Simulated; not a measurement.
# Calculated records

```json
{"subject": "The germanene bilayer (AB) between two gates", "lattice_ang": [[4.0075, 0.0, 0.0], [-2.0037, 3.4706, 0.0], [0.0, 0.0, 38.6846]], "atoms": [["Ge", 0.6667, 0.3333, 0.4446], ["Ge", 0.3333, 0.6667, 0.4637], ["Ge", 0.0, 0.0, 0.5363], ["Ge", 0.6667, 0.3333, 0.5554]], "method": "plane-wave DFT, PBE-D3(BJ), built-in PAW (and 1 further level or step)", "program": "unnamed code", "settings_of_one_run": "cutoff 420 eV, 42×42×1 k-mesh, Fermi-Dirac occupations, smearing width 0.02585 eV, 2 layers, stack germanene bilayer (AB), gates two, opposite, displacement field 0, PAW set soft 2, distance from the layer to a gate 5 Å", "cost": "9 runs, 20 min in all on 4 threads of Arm Neoverse V1, shared host (the runs of this entry)", "notes": "The program’s warnings: xc potential rough in thin density. Spin-orbit coupling is left out.", "results": {"gap_with_uncharged_gates": "none", "electrostatic_distance_between_the_gates": "7.48 Å", "geometric_distance_between_the_gates": "14.3 Å", "gap_at_3p62_v_nm": "none"}}
```

[Logs are printed without paths, hosts, clocks, repeated set-up lines and the standing remarks that a program may print on its own settings, such as how far it seeks lower states.]

[Hosts, paths, dates, database ids (printed as entryN), source tags and the programs' standing remarks are cut or masked in the printed files.]

[Maps of the electrostatic potential energy from the program leave out the sawtooth potential of an applied field or a dipole correction, so their vacuum need not be flat; planar profiles and work functions include it.]
